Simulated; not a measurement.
## TeWO (2H monolayer (Janus)): band edges against the vacuum level

Aim: where the band edges of TeWO (2H monolayer (Janus)) lie below the vacuum, level by level.

Program: an electronic-structure code. Level of theory: density functionals and G0W0, plane waves, PAW, Coulomb interaction cut off across the vacuum. Results are calculated unless marked as measured.

## (1) Starting point

The cell holds 3 atoms: 1 W, 1 O and 1 Te. Cell: a = 3.187 Å, b = 3.187 Å, c = 29.300 Å, α = 90.0°, β = 90.0°, γ = 120.0°. Vacuum lies along c.

The structure was relaxed with PBE. The runs that relaxed it are not among those shown. Spin-orbit coupling is left out unless a step names it. The Coulomb interaction is cut off across the vacuum.

## (2) PBE, 9×9×1 mesh

The cheap functional maps the bands first; the places of the edges decide which points the dearer methods must see.

This step: DFT, PBE, plane waves, PAW; PAW set soft_1.

input.yaml

```yaml
crystal:
  lattice:
    - [3.1874273731, 0.0, 0.0]
    - [-1.5937136866, 2.7603930778, 0.0]
    - [0.0, 0.0, 29.3]
  atoms:
    - { symbol: W, position: [0.3333333333, 0.6666666667, 0.5153992336] }
    - { symbol: O, position: [0.6666666667, 0.3333333333, 0.5520064464] }
    - { symbol: Te, position: [0.6666666667, 0.3333333333, 0.4479935536] }
  periodic: [true, true, false]
kpoints:
  mp_grid: { grid: [9, 9, 1] }
  band_path:
    path:
      - [0, 0, 0]
      - [0.5, 0, 0]
      - [0.3333333333333, 0.3333333333333, 0]
      - [0, 0, 0]
    npoints: 10
hamiltonian:
  xc: pbe
  pseudopotentials: { kind: paw, paw: { folder: soft_1 } }
scf:
  occupations: { method: fermi_dirac, width: 0.02 }
  n_extra_bands: 5
output:
  eigenvalues: true
  write_density: true
  write_potential: true
  elf: true
  volumetric_format: npy
```

The run is started by

```
$ dft run input.yaml --threads 8 --pin off --max-ram 17510MiB --backend cpu --events-out ev --progress --plain --runs-dir out
```

Numbers of over 12 decimals in the logs are rounded to 6 here.

Log:

```text
scf.n_extra_bands = 5 over 18 filled bands (N_el = 36.0): the run solves 23 bands
Engine: dft, aarch64-unknown-linux-gnu
Pseudopotentials: kind: paw
Pseudopotential: W, paw, valence charge 14, recommended cutoff 420 eV (normal), soft_1/W.paw
Pseudopotential: O, paw, valence charge 6, recommended cutoff 420 eV (normal), soft_1/O.paw
Pseudopotential: Te, paw, valence charge 16, recommended cutoff 420 eV (normal), soft_1/Te.paw
Functional definition: PBE
  parameter kappa = 0.804
  parameter beta = 0.066725
  exchange = pbe_x(kappa = kappa, mu = beta*pi^2/3)
  correlation = pbe_c(beta = beta)
Crystal: 3 atoms, lattice volume = 257.798 Å³
Basis set: ecut = 420 eV, 5113 PW (Γ)
Bands: 23, of which v1, the nominal top of the filled ones, is band 18 counted from 1 (17 counted from 0)
Symmetry: 6 space group operations
Space group: P3m1 (ITA 156), of the structure as read, at distance tolerance 6.4e-5 Å
k-points: 12 of 81 (time reversal used)
Non-local potential: W, projectors of the file, l = 0: 3, l = 1: 2, l = 2: 2, l = 3: 1
Non-local potential: O, projectors of the file, l = 0: 2, l = 1: 2, l = 2: 1
Non-local potential: Te, projectors of the file, l = 0: 2, l = 1: 2, l = 2: 2, l = 3: 1
PAW form: soft (Blöchl's): semilocal exchange-correlation on the pseudo side does not see the compensation charge
PAW one-centre angular grid: W, 590 points (default); XC on 64 Gauss nodes
PAW one-centre angular grid: O, 110 points (default); XC on 64 Gauss nodes
PAW one-centre angular grid: Te, 590 points (default); XC on 64 Gauss nodes
Initial density: superposition of atomic densities (neutral atoms: chi_scale 0, normalization atom)
Initial wavefunctions: pseudopotential atomic-orbital guess
Functional: x = pbe(κ = 0.804, μ = 0.219515), c = pbe(β = 0.066725)
SCF iter   1: F=—  HF=-17934.597031 eV  |F-HF|=—  |Δ(HF+E_count)|=         —  Δρ=4.79e-2  dr2=1.10e1  ethr=3.10e-3  ⟨swp⟩=16.5  Hψ=2452  notcnv=0
preconditioner: auto → Resta (q_TF=auto, 1.965 Å⁻¹)  ε∞=2.1  [insulator: Δε(μ)=1.801 eV  Ē_g=8.724 eV  σ=0.020 eV  W_gap=1.00  n_scr=18 (ndim 8)  ℏωp=9.3 eV  f_vac=0.764  D(μ)=0.00/eV (n_scr^D=0)  ε∞_Penn≈2.1  vacuum switching on, ρ_ref=5.5e-3 e/Å³]
SCF iter   2: F=—  HF=-17935.962870 eV  |F-HF|=—  |Δ(HF+E_count)|=    1.37e0  Δρ=7.06e-2  dr2=5.59e1  ethr=3.10e-3  ⟨swp⟩=6.7  Hψ=956  notcnv=0  defer=12  recentre
preconditioner: auto → LDOS  [insulator: Δε(μ)=0.115 eV  Ē_g=8.794 eV  σ=0.020 eV  W_gap=0.87  n_scr=18 (ndim 8)  ℏωp=9.8 eV  f_vac=0.767  D(μ)=0.40/eV (n_scr^D=4)  ε∞_Penn≈2.2  β→1.0]
SCF iter   3: F=—  HF=-17933.291474 eV  |F-HF|=—  |Δ(HF+E_count)|=    2.67e0  Δρ=2.54e-2  dr2=3.75e0  ethr=3.10e-3  ⟨swp⟩=5.8  Hψ=933  notcnv=0  defer=4
SCF iter   4: F=—  HF=-17932.808048 eV  |F-HF|=—  |Δ(HF+E_count)|=   4.83e-1  Δρ=5.82e-3  dr2=4.75e-1  ethr=3.10e-3  ⟨swp⟩=3.8  Hψ=603  notcnv=0  defer=12
SCF iter   5: F=—  HF=-17932.754171 eV  |F-HF|=—  |Δ(HF+E_count)|=   5.39e-2  Δρ=3.51e-3  dr2=4.43e-2  ethr=1.32e-3  ⟨swp⟩=3.5  Hψ=534  notcnv=0  defer=5
SCF iter   6: F=—  HF=-17932.750708 eV  |F-HF|=—  |Δ(HF+E_count)|=   3.46e-3  Δρ=8.15e-4  dr2=2.44e-3  ethr=1.23e-4  ⟨swp⟩=4.0  Hψ=632  notcnv=0  defer=5
SCF iter   7: F=—  HF=-17932.750526 eV  |F-HF|=—  |Δ(HF+E_count)|=   1.81e-4  Δρ=2.38e-4  dr2=1.01e-4  ethr=6.77e-6  ⟨swp⟩=4.3  Hψ=704  notcnv=0  defer=5
SCF iter   8: F=—  HF=-17932.750617 eV  |F-HF|=—  |Δ(HF+E_count)|=   9.03e-5  Δρ=7.27e-5  dr2=1.68e-5  ethr=2.82e-7  ⟨swp⟩=3.8  Hψ=705  notcnv=0  defer=5
SCF iter   9: F=—  HF=-17932.750520 eV  |F-HF|=—  |Δ(HF+E_count)|=   9.72e-5  Δρ=1.82e-5  dr2=9.53e-7  ethr=4.66e-8  ⟨swp⟩=3.1  Hψ=467  notcnv=0  defer=5
SCF iter  10: F=-17932.750521 eV  HF=-17932.750521 eV  |F-HF|=3.75e-8  |Δ(HF+E_count)|=   1.66e-6  Δρ=4.16e-6  dr2=3.83e-8  ethr=2.78e-10  ⟨swp⟩=11.0  Hψ=1758  notcnv=0
SCF 1 converged in 10 iterations: F = -17932.750521 eV  dr2 = 3.83e-8
[...]
NSCF: frozen V_eff on 31 k-points
WARN: The output density's exchange-correlation potential varies sharply where the density is thin. Do not read a vacuum level from v_tot or v_xc, or from such a field of the output density. On a cell that repeats whose density bears no net charge and no dipole along the vacuum's axis use v_es (v_loc + v_h of the components); under efield.dipole_correction with no amplitude use v_es + v_field, which holds any externa [...]
SCF converged after 10 iterations
Free energy (F): -17932.750521 eV
Harris-Foulkes:  -17932.750521 eV  (|F-HF|=3.75e-8)
Internal energy: -17932.750521 eV  (E = F + TS)
E sigma→0 (E₀):  -17932.750521 eV
Fermi energy:    -4.266610 eV
--- Per-component energies (eV) ---
  E_band       = -1048.887725
  E_kinetic    = 760.867173
  E_local      = -80082.694085  (includes V_loc(G=0)·N_el)
  E_nonlocal   = 93.848366
  E_hartree    = 39602.042434
  E_xc         = -460.874748
  E_vxc        = -423.578454  (∫ρ·V_xc dr)
  E_paw        = -13411.550134  (= ΣΔE_a)
  E_vpaw       = -601.407925  (= ΣTr[D̂ρ^β])
  E_aug_tail   = 0.000963  (compensation charges beyond the density's cutoff)
  E_ewald      = 35565.609510
  E_smearing   = -0.000000  (= −TS)
  E_closure    = -0.000000  (closes the sum)
  Σ components = -17932.750521   (vs F -17932.750521, Δ=0.00e0)
--- Band table (eV; the first three rows and the last of 12) ---
  k-point 0: bands = [... 14 lower, -8.9984, -5.7485, -5.7485, -4.5968, -2.4552 (-2.4552°), -2.4552 (-2.4552°), -2.2989 (-2.2991°), -1.2131, ... 1 higher]
  k-point 1: bands = [... 14 lower, -8.7748, -6.2902, -5.8885, -4.7445, -2.6774 (-2.6773°), -2.3410 (-2.3410°), -2.0774 (-2.0775°), -1.6711, ... 1 higher]
  k-point 2: bands = [... 14 lower, -8.4283, -7.7244, -6.0878, -5.3738, -3.3702, -2.4045, -2.1423 (-2.1423°), -1.2803, ... 1 higher]
  k-point 11: bands = [... 14 lower, -9.4809, -9.2679, -7.4673, -5.8658, -3.8359, -3.0157, -1.4271, -0.9878, ... 1 higher]
  ° read free of the cell's end (the report's vacuum.weakly_bound_levels)
```

The job ended after 3.3 s (8 threads of Arm Neoverse V1, shared host; peak memory 0.66 GiB; 24 s of CPU time).

The column dr2 measures how far the density is from self-consistency, as an energy; F and HF (Harris–Foulkes) agree once it is small.

Numbers from this step:

```yaml
filled_bands: 18
gap: 0.7011 eV
valence_top_at: Γ
conduction_bottom_at: k = (0.400, 0.000, 0.000)
least_direct_gap: 1.598 eV
cell_height: 29.30 Å
thickness_between_outer_atoms: 3.048 Å
ionisation_potential_top_face: 5.842 eV
electron_affinity_top_face: 5.141 eV
```

The gap is indirect, with the least direct gap 0.90 eV higher.

Table of planar mean of the electrostatic potential energy by height above the sheet's middle:

| height above the sheet's middle (Å) | planar mean of the electrostatic potential energy (eV) |
| --- | --- |
| -8 | -1.25 |
| -7 | -1.25 |
| -6 | -1.25 |
| -5 | -1.25 |
| -4 | -1.32 |
| -3 | -2.51 |
| -2 | -15.0 |
| -1 | -15.1 |
| 0 | -16.9 |
| 1 | -17.2 |
| 2 | -4.18 |
| 3 | 1.12 |
| 4 | 1.24 |
| 5 | 1.25 |
| 6 | 1.25 |
| 7 | 1.25 |
| 8 | 1.25 |

## (3) r2SCAN, 9×9×1 mesh

r2SCAN sits between gradient functionals and hybrids in what it does to gaps, at little more than semilocal cost.

This step: DFT, r2SCAN, plane waves, PAW; PAW set soft_1.

input.yaml

```yaml
crystal:
  lattice:
    - [3.1874273731, 0.0, 0.0]
    - [-1.5937136866, 2.7603930778, 0.0]
    - [0.0, 0.0, 29.3]
  atoms:
    - { symbol: W, position: [0.3333333333, 0.6666666667, 0.5153992336] }
    - { symbol: O, position: [0.6666666667, 0.3333333333, 0.5520064464] }
    - { symbol: Te, position: [0.6666666667, 0.3333333333, 0.4479935536] }
  periodic: [true, true, false]
kpoints:
  mp_grid: { grid: [9, 9, 1] }
  band_path:
    path:
      - [0.0, 0.0, 0.0]
      - [0.5, 0.0, 0.0]
      - [0.3333333333, 0.3333333333, 0.0]
      - [0.4, 0.0, 0.0]
      - [0.1111111111, 0.4444444444, 0.0]
    npoints: 1
hamiltonian:
  xc: r2scan
  pseudopotentials: { kind: paw, paw: { folder: soft_1 } }
scf:
  occupations: { method: fixed }
  n_extra_bands: 5
output:
  eigenvalues: true
```

Log:

```text
[...]
Crystal: 3 atoms, lattice volume = 257.798 Å³
Basis set: ecut = 500 eV, 6545 PW (Γ), exchange–correlation on 96×96×864 points (64 copies of the dense FFT grid, shifted against one another)
Bands: 23, of which v1, the nominal top of the filled ones, is band 18 counted from 1 (17 counted from 0)
Symmetry: 6 space group operations
[...]
k-points: 12 of 81 (time reversal used)
[...]
SCF iter   1: F=—  HF=-17962.498250 eV  |F-HF|=—  |Δ(HF+E_count)|=         —  Δρ=4.65e-2  dr2=1.07e1  dr2_τ=4.46e-1  ethr=3.10e-3  ⟨swp⟩=8.0  Hψ=1657  notcnv=0  defer=35
[...]
SCF iter  12: F=-17960.963070 eV  HF=-17960.963070 eV  |F-HF|=1.55e-8  |Δ(HF+E_count)|=   2.05e-7  Δρ=4.48e-6  dr2=5.13e-8  dr2_τ=1.57e-9  ethr=2.78e-10  ⟨swp⟩=18.8  Hψ=2464  notcnv=0
SCF 1 converged in 12 iterations: F = -17960.963070 eV  dr2 = 5.13e-8
[...]
NSCF: frozen V_eff on 5 k-points
SCF converged after 12 iterations
Free energy (F): -17960.963070 eV
[...]
Internal energy: -17960.963070 eV  (E = F + TS)
E sigma→0 (E₀):  -17960.963070 eV
Fermi energy:    -4.763026 eV
[...]
--- Band table (eV; the first three rows and the last of 12) ---
  k-point 0: bands = [... 14 lower, -9.3656, -5.9568, -5.9568, -4.7630, -2.4356 (-2.4356°), -2.4356 (-2.4356°), -2.0212 (-2.0217°), -1.0301, ... 1 higher]
  k-point 1: bands = [... 14 lower, -9.1396, -6.5179, -6.1025, -4.9219, -2.6231 (-2.6231°), -2.3331 (-2.3331°), -1.8823 (-1.8824°), -1.5541, ... 1 higher]
  k-point 2: bands = [... 14 lower, -8.7787, -8.0271, -6.3186, -5.5606, -3.3734, -2.4353, -2.0827 (-2.0827°), -0.9916, ... 1 higher]
  k-point 11: bands = [... 14 lower, -9.8550, -9.6249, -7.8076, -6.0582, -3.9004, -3.0662, -1.4166, -0.9060, ... 1 higher]
  ° read free of the cell's end (the report's vacuum.weakly_bound_levels)
```

Run time: 5.1 s. Hardware: 8 threads; peak memory 1.1 GiB; 37 s of CPU time.

Numbers from this step:

```yaml
gap: 0.8288 eV
valence_top_at: Γ
conduction_bottom_at: k = (0.400, 0.000, 0.000)
least_direct_gap: 1.757 eV
cell_height: 29.30 Å
thickness_between_outer_atoms: 3.048 Å
ionisation_potential_top_face: 6.077 eV
electron_affinity_top_face: 5.248 eV
```

The gap stands +0.13 eV against PBE.

## (4) HSE06, 6×6×1 mesh

HSE06 mixes in a quarter of exact exchange at short range. Exchange couples all pairs of k points, which makes a full band path dear, so levels are read on the mesh and at chosen points.

This step: DFT, HSE06, plane waves, PAW; PAW set soft_1.

input.yaml, as its differences from that of step 3:

```diff
@@ -11,3 +11,3 @@
 kpoints:
-  mp_grid: { grid: [9, 9, 1] }
+  mp_grid: { grid: [6, 6, 1] }
   band_path:
@@ -21,3 +21,3 @@
 hamiltonian:
-  xc: r2scan
+  xc: hse06
   pseudopotentials: { kind: paw, paw: { folder: soft_1 } }
@@ -26,2 +26,3 @@
   n_extra_bands: 5
+  convergence: { dr2_threshold: 1.0e-10 }
 output:
```

Log:

```text
[...]
davidson cushion auto → on  (no smearing: the cushion is to keep the highest requested band from converging to the state above it; pin scf.eigensolver.cushion to override)
Crystal: 3 atoms, lattice volume = 257.798 Å³
Basis set: ecut = 420 eV, 5113 PW (Γ)
Bands: 23, of which v1, the nominal top of the filled ones, is band 18 counted from 1 (17 counted from 0)
Symmetry: 6 space group operations
[...]
k-points: 7 of 36 (time reversal used)
[...]
k-point 0: bands = [... 14 lower, -9.9728, -6.2994, -6.2994, -5.0266, -2.1685, -2.1685, -2.1582, -1.1019, ... 1 higher]
  k-point 1: bands = [... 14 lower, -9.5286, -7.5990, -6.5677, -5.5281, -2.7497, -2.0947, -1.9749, -1.4873, ... 1 higher]
  k-point 2: bands = [... 14 lower, -10.5809, -8.8119, -6.7199, -6.4916, -3.7376, -2.4200, -1.5053, -0.4081, ... 1 higher]
  k-point 6: bands = [... 14 lower, -10.6589, -10.3493, -8.3086, -6.3895, -3.7238, -2.8925, -1.0628, -0.5216, ... 1 higher]
  the weakly bound empty levels are not read free of the cell's end (exact_exchange)
[key lines of the parts left out:]
Free energy (F): -17937.559678 eV
Fermi energy:    -5.026569 eV
```

It took 41 s on 8 threads; peak memory 3.4 GiB.

Numbers from this step:

| Property | Result |
| --- | --- |
| gap | 1.239 eV |
| valence top at | Γ |
| conduction bottom at | k = (0.400, 0.000, 0.000) |
| least direct gap | 2.265 eV |
| ionisation potential (top face) | 6.414 eV |
| electron affinity (top face) | 5.175 eV |

The gap stands +0.54 eV against PBE.

## (5) PBE0, 6×6×1 mesh

PBE0 keeps its quarter of exact exchange at all distances, which suits crystals with ε∞ near 4 best.

This step: DFT, PBE0, plane waves, PAW; PAW set soft_1.

input.yaml, as its differences from that of step 4:

```diff
@@ -21,3 +21,3 @@
 hamiltonian:
-  xc: hse06
+  xc: pbe0
   pseudopotentials: { kind: paw, paw: { folder: soft_1 } }
@@ -26,4 +26,7 @@
   n_extra_bands: 5
-  convergence: { dr2_threshold: 1.0e-10 }
 output:
   eigenvalues: true
+  write_density: true
+  write_potential: true
+  elf: true
+  volumetric_format: npy
```

Log:

```text
[...]
Crystal: 3 atoms, lattice volume = 257.798 Å³
Basis set: ecut = 420 eV, 5113 PW (Γ)
Bands: 23, of which v1, the nominal top of the filled ones, is band 18 counted from 1 (17 counted from 0)
Symmetry: 6 space group operations
[...]
k-points: 7 of 36 (time reversal used)
[...]
k-point 0: bands = [... 14 lower, -10.3817, -6.6600, -6.6600, -5.3692, -1.8859, -1.8127, -1.8127, -0.9660, ... 1 higher]
  k-point 1: bands = [... 14 lower, -9.9305, -7.9720, -6.9268, -5.8835, -2.4091, -1.7394, -1.6235, -1.2086, ... 1 higher]
  k-point 2: bands = [... 14 lower, -10.9848, -9.2000, -7.0769, -6.8711, -3.3887, -2.0659, -1.1305, -0.0230, ... 1 higher]
  k-point 6: bands = [... 14 lower, -11.0604, -10.7470, -8.6844, -6.7533, -3.3786, -2.5382, -0.6786, -0.1347, ... 1 higher]
  the weakly bound empty levels are not read free of the cell's end (exact_exchange)
[key lines of the parts left out:]
Free energy (F): -17934.316928 eV
Fermi energy:    -5.369189 eV
```

Wall time 39 s (8 threads); peak memory 3.3 GiB.

This step gave:

```yaml
gap: 1.934 eV
valence_top_at: Γ
conduction_bottom_at: k = (0.400, 0.000, 0.000)
least_direct_gap: 2.950 eV
ionisation_potential_top_face: 6.770 eV
electron_affinity_top_face: 4.836 eV
```

The gap stands +1.23 eV against PBE.

## (6) G0W0@PBE, 100 bands, 6×6×1 mesh

G0W0 replaces the xc potential by the self-energy, built once from these orbitals. Only a window of levels is corrected, while the sums run over the empty bands that the input names. This step takes PAW set soft_1 files.

This step: G0W0 on PBE, plane waves, PAW; PAW set soft_1.

input.yaml

```yaml
crystal:
  lattice:
    - [3.1874273731, 0.0, 0.0]
    - [-1.5937136866, 2.7603930778, 0.0]
    - [0.0, 0.0, 29.3]
  atoms:
    - { symbol: W, position: [0.3333333333, 0.6666666667, 0.5153992336] }
    - { symbol: O, position: [0.6666666667, 0.3333333333, 0.5520064464] }
    - { symbol: Te, position: [0.6666666667, 0.3333333333, 0.4479935536] }
  periodic: [true, true, false]
kpoints:
  mp_grid: { grid: [6, 6, 1] }
hamiltonian:
  xc: pbe
  pseudopotentials: { kind: paw, paw: { folder: soft_1 } }
scf:
  occupations: { method: fixed }
gw:
  n_empty_bands: 82
  ecut_chi: 27.0
  qp_bands: [v2, c2]
  qp_kpoints: band_edges
  screening: { model: contour_deformation }
```

Log:

```text
[...]
Crystal: 3 atoms, lattice volume = 257.798 Å³
Basis set: ecut = 420 eV, 5113 PW (Γ)
Bands: 22, of which v1, the nominal top of the filled ones, is band 18 counted from 1 (17 counted from 0)
Symmetry: 6 space group operations
[...]
k-points: 7 of 36 (time reversal used)
[...]
1    20     -2.3194   -16.2613    -3.4041   -20.7611  0.7166    -1.1648    -1.2238  root
[...]
6    17     -7.4666   -20.9071     3.1385   -17.7933  0.7125    -7.4420    -7.4420  root
     6    18     -5.8638   -18.4172     1.3884   -17.3658  0.7241    -5.5299    -5.5268  root
     6    19     -3.8339   -15.1495    -3.3687   -19.5400  0.7179    -2.7637    -2.8120  root
     6    20     -3.0141   -14.7984    -3.2214   -19.0251  0.7218    -1.9781    -2.0087  root
[key lines of the parts left out:]
SCF converged after 12 iterations
Free energy (F): -17932.751478 eV
Fermi energy:    -4.596465 eV
```

It took 11 s on 8 threads; peak memory 1.1 GiB; 78 s of CPU time.

This step gave:

```yaml
bands_summed: 100
plane_waves_in_the_screening_matrix: 103
g0w0_gap_on_the_mesh: 1.401 eV
k_of_the_valence_top: 0, 0, 0
k_of_the_conduction_bottom: 0, -0.5, 0
starting_gap_on_the_mesh: 0.7164 eV
least_direct_g0w0_gap_on_the_computed_points: 2.422 eV
```

The gap on the mesh goes from 0.72 eV to 1.40 eV, a correction of +0.68 eV. Between the two edge states, bare exchange in place of the xc potential would open the gap by 5.55 eV, and correlation takes back 4.87 eV.

(Continued in part 2 of 2.)

[Paths, hosts, dates, memory and timing lines, banners, echoed tables and standing remarks are left out of the program output.]

[Logs are printed without paths, hosts, clocks, repeated set-up lines and the standing remarks that a program may print on its own settings, such as how far it seeks lower states.]

[Runs of the session that timed out or met a known fault of the program may be left out.]

[Cells called generated may have been cut or substituted from an entry of the Crystallography Open Database or the Materials Project.]

[Hosts, paths, dates, database ids (printed as entryN), source tags and the programs' standing remarks are cut or masked in the printed files.]
